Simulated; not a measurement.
# One crystal, many levels of theory: In2S3 (alpha (ferroelectric) quintuple layer), part 2 of 2

Wanted: a ladder of band gaps for In2S3 (alpha (ferroelectric) quintuple layer), cheapest first.

Density functionals, hybrids and G0W0, plane waves, PAW. Known limits of the many-body steps: not at the basis limit; coarse mesh for a sheet; no spin-orbit coupling.

So far. Step 4 (HSE06 on the 3×3×1 mesh): The gap stands +0.86 eV against PBE. Step 5 (PBE0 on the 3×3×1 mesh): The gap stands +1.55 eV against PBE.

In doubt: masses and optical values from hybrid runs of this build are listed as unsure (step 7), which bears on the screening that GW takes from such a start.

### 6. G0W0@PBE, 6×6×1 mesh, 572 empty bands, screening to 65 eV, PAW set soft_1 files

G0W0 replaces the xc potential by the self-energy, built once from these orbitals. Only a window of levels is corrected, while the sums run over the empty bands that the input names. This step takes PAW set soft_1 files.

This step: G0W0 on PBE, plane waves, PAW; PAW set soft_1.

Contents of input.yaml:

```yaml
crystal:
  lattice:
    - [3.9282506476, 0.0, 0.0]
    - [-1.9641253238, 3.4019648532, 0.0]
    - [0.0, 0.0, 36.0]
  atoms:
    - { symbol: S, position: [0.0, 0.0, 0.5887196064] }
    - { symbol: In, position: [0.3333333333, 0.6666666667, 0.556910263] }
    - { symbol: S, position: [0.3333333333, 0.6666666667, 0.4899524445] }
    - { symbol: In, position: [0.6666666667, 0.3333333333, 0.4447560755] }
    - { symbol: S, position: [0.0, 0.0, 0.4112803936] }
  periodic: [true, true, false]
kpoints:
  mp_grid: { grid: [6, 6, 1] }
hamiltonian:
  xc: pbe
  pseudopotentials: { kind: paw, paw: { folder: soft_1 } }
scf:
  occupations: { method: fixed }
  convergence: { dr2_threshold: 1.0e-10 }
gw:
  n_empty_bands: 572
  ecut_chi: 65.0
  qp_bands: [v2, c2]
  qp_kpoints: band_edges
  screening: { model: contour_deformation }
```

Run with:

```bash
$ dft run input.yaml --threads 4 --pin off --max-ram 17510MiB --backend cpu --events-out ev --progress --plain --runs-dir out
```

Numbers of over 12 decimals in the logs are rounded to 6 here.

Log:

```text
[...]
Crystal: 5 atoms, lattice volume = 481.096 Å³
Basis set: ecut = 420 eV, 9529 PW (Γ)
Bands: 27, of which v1, the nominal top of the filled ones, is band 22 counted from 1 (21 counted from 0)
Symmetry: 6 space group operations
[...]
k-points: 7 of 36 (time reversal used)
[...]
1    24     -3.0723   -10.4046    -3.5018   -14.6815  0.7584    -2.2780    -2.2971  root
[...]
6    21     -7.6707   -17.7191     2.2527   -14.8832  0.7162    -8.2711    -8.2539  root
     6    22     -6.4844   -17.7124     2.4108   -14.7096  0.7119    -7.0904    -7.0765  root
     6    23     -3.4062    -8.8247    -3.3722   -12.8574  0.7678    -2.7339    -2.7457  root
     6    24     -3.2730   -10.5102    -3.6856   -15.1074  0.7536    -2.3319    -2.3614  root
[key lines of the parts left out:]
SCF converged after 15 iterations
Free energy (F): -13904.711722 eV
Fermi energy:    -6.335184 eV
```

Elapsed: 8.3 min, on 4 threads of Arm Neoverse V2, shared host; peak memory 7.2 GiB; 32 min of CPU time.

Numbers from this step:

| Item | Value |
| --- | --- |
| bands summed | 594 |
| plane waves in the screening matrix | 605 |
| G0W0 gap on the mesh | 2.325 eV |
| k of the valence top | 0, 0.1667, 0 |
| k of the conduction bottom | 0, 0, 0 |
| starting gap on the mesh | 1.163 eV |
| least direct G0W0 gap on the computed points | 2.395 eV |

The gap on the mesh goes from 1.16 eV to 2.32 eV, a correction of +1.16 eV. Between the two edge states, bare exchange in place of the xc potential would open the gap by 6.11 eV, and correlation takes back 4.95 eV.

### 7. G0W0@HSE06, 6×6×1 mesh, 266 empty bands, screening to 39 eV, PAW set soft_1 files

One-shot GW remembers its start. Another functional's orbitals and levels show by how much. Bands and cutoff are not those of the step before, so part of the change comes from them.

This step: G0W0 on HSE06, plane waves, PAW; PAW set soft_1.

Edit input.yaml of step 6 so:

```diff
@@ -15,3 +15,3 @@
 hamiltonian:
-  xc: pbe
+  xc: hse06
   pseudopotentials: { kind: paw, paw: { folder: soft_1 } }
@@ -19,6 +19,5 @@
   occupations: { method: fixed }
-  convergence: { dr2_threshold: 1.0e-10 }
 gw:
-  n_empty_bands: 572
-  ecut_chi: 65.0
+  n_empty_bands: 266
+  ecut_chi: 39.0
   qp_bands: [v2, c2]
```

Log:

```text
[...]
Crystal: 5 atoms, lattice volume = 481.096 Å³
Basis set: ecut = 420 eV, 9529 PW (Γ)
Bands: 27, of which v1, the nominal top of the filled ones, is band 22 counted from 1 (21 counted from 0)
Symmetry: 6 space group operations
[...]
k-points: 7 of 36 (time reversal used)
[...]
1    23     -4.1049   -10.0171    -2.8296   -13.7465  0.8060    -3.1933    -3.2051  root
     1    24     -2.6805    -9.8182    -3.0764   -13.8080  0.8033    -1.7531    -1.7672  root
[...]
6    21     -8.3602   -17.7477     2.1816   -15.5073  0.7661    -8.4191    -8.4190  root
     6    22     -7.1617   -17.7557     2.3411   -15.3688  0.7636    -7.2075    -7.2074  root
     6    23     -3.1542    -8.1184    -2.9865   -11.8777  0.8100    -2.3724    -2.3814  root
     6    24     -2.9040   -10.0788    -3.1695   -14.2906  0.7986    -1.8418    -1.8617  root
[key lines of the parts left out:]
Free energy (F): -13914.350384 eV
Fermi energy:    -6.966080 eV
```

Wall time 8.2 min (4 threads); peak memory 7.4 GiB.

This step gave:

```yaml
bands_summed: 288
plane_waves_in_the_screening_matrix: 217
g0w0_gap_on_the_mesh: 2.735 eV
k_of_the_valence_top: 0, 0.1667, 0
k_of_the_conduction_bottom: 0, 0, 0
starting_gap_on_the_mesh: 1.970 eV
least_direct_g0w0_gap_on_the_computed_points: 2.781 eV
```

Against the run with 6×6×1 mesh, 572 empty bands, screening to 65 eV, PAW set soft_1 files on PBE, the gap moves by +0.41 eV, while the start moved by +0.81 eV.

### 8. Gap and cost by level

Times are wall times on 4 threads of Arm Neoverse V2, shared host, good to a factor of about two. G0W0 rows are gaps on the mesh, lowered by the amount that the mesh misses the start's edges, a rough step that assumes the same correction there, and left as they are where G0W0 moved an edge. Each GW time includes its own self-consistent start, and the row with a band path holds that path's cost.

```
     level   mesh  empty bands, cutoff  gap (eV)  least direct gap (eV)     time
       PBE  6×6×1                    -      1.16                   1.24      7 s
   PBE+SOC  6×6×1                    -      1.16                   1.21     52 s
     HSE06  3×3×1                    -      2.02                   2.08     48 s
      PBE0  3×3×1                    -      2.71                   2.77     46 s
  G0W0@PBE  6×6×1           572, 65 eV      2.32                      -  8.3 min
G0W0@HSE06  6×6×1           266, 39 eV      2.74                      -  8.2 min
```

### 9. What came out

| Property | Result |
| --- | --- |
| PBE | 1.16 eV |
| PBE+SOC | 1.16 eV |
| HSE06 | 2.02 eV |
| PBE0 | 2.71 eV |
| G0W0@PBE | 2.32 eV (594 bands) |
| G0W0@HSE06 | 2.74 eV (288 bands) |
| how G0W0 is read | gap on the mesh, lowered by the amount that the mesh misses the start's edges, a rough step that assumes the same correction there |
| known limits | not at the basis limit; coarse mesh for a sheet; no spin-orbit coupling |

In words: No functional comes within 0.25 eV of G0W0@PBE. Of the functionals, HSE06 lies nearest G0W0@PBE (−0.31 eV), at 0.097 times its time. The G0W0 values span 0.41 eV over their starting points, which themselves span 0.81 eV; the highest and lowest are at different counts of bands, so the spread is not like for like. PBE0 lies 0.69 eV above HSE06, from the long-range exchange that HSE06 screens away. Spin-orbit coupling changes the PBE gap by −0.001 eV; only rows marked SOC hold it. The G0W0 rows differ in bands and cutoff, so their differences hold a basis part of either sign. Bands and cutoff are finite, so the gap is not at the basis limit. The miss can reach some tenths of an eV and take either sign; the mesh is an error of its own. Mesh or cutoff lie under what a gap needs, so these runs test behaviour and cost; their gaps are not to be quoted. The mesh in the plane is coarse for a sheet; gap and any exciton binding can still move on denser ones.

[Paths, hosts, dates, memory and timing lines, banners, echoed tables and standing remarks are left out of the program output.]

[Logs are printed without paths, hosts, clocks, repeated set-up lines and the standing remarks that a program may print on its own settings, such as how far it seeks lower states.]

[Runs of the session that timed out or met a known fault of the program may be left out.]

[Cells called generated may have been cut or substituted from an entry of the Crystallography Open Database or the Materials Project.]

[Hosts, paths, dates, database ids (printed as entryN), source tags and the programs' standing remarks are cut or masked in the printed files.]
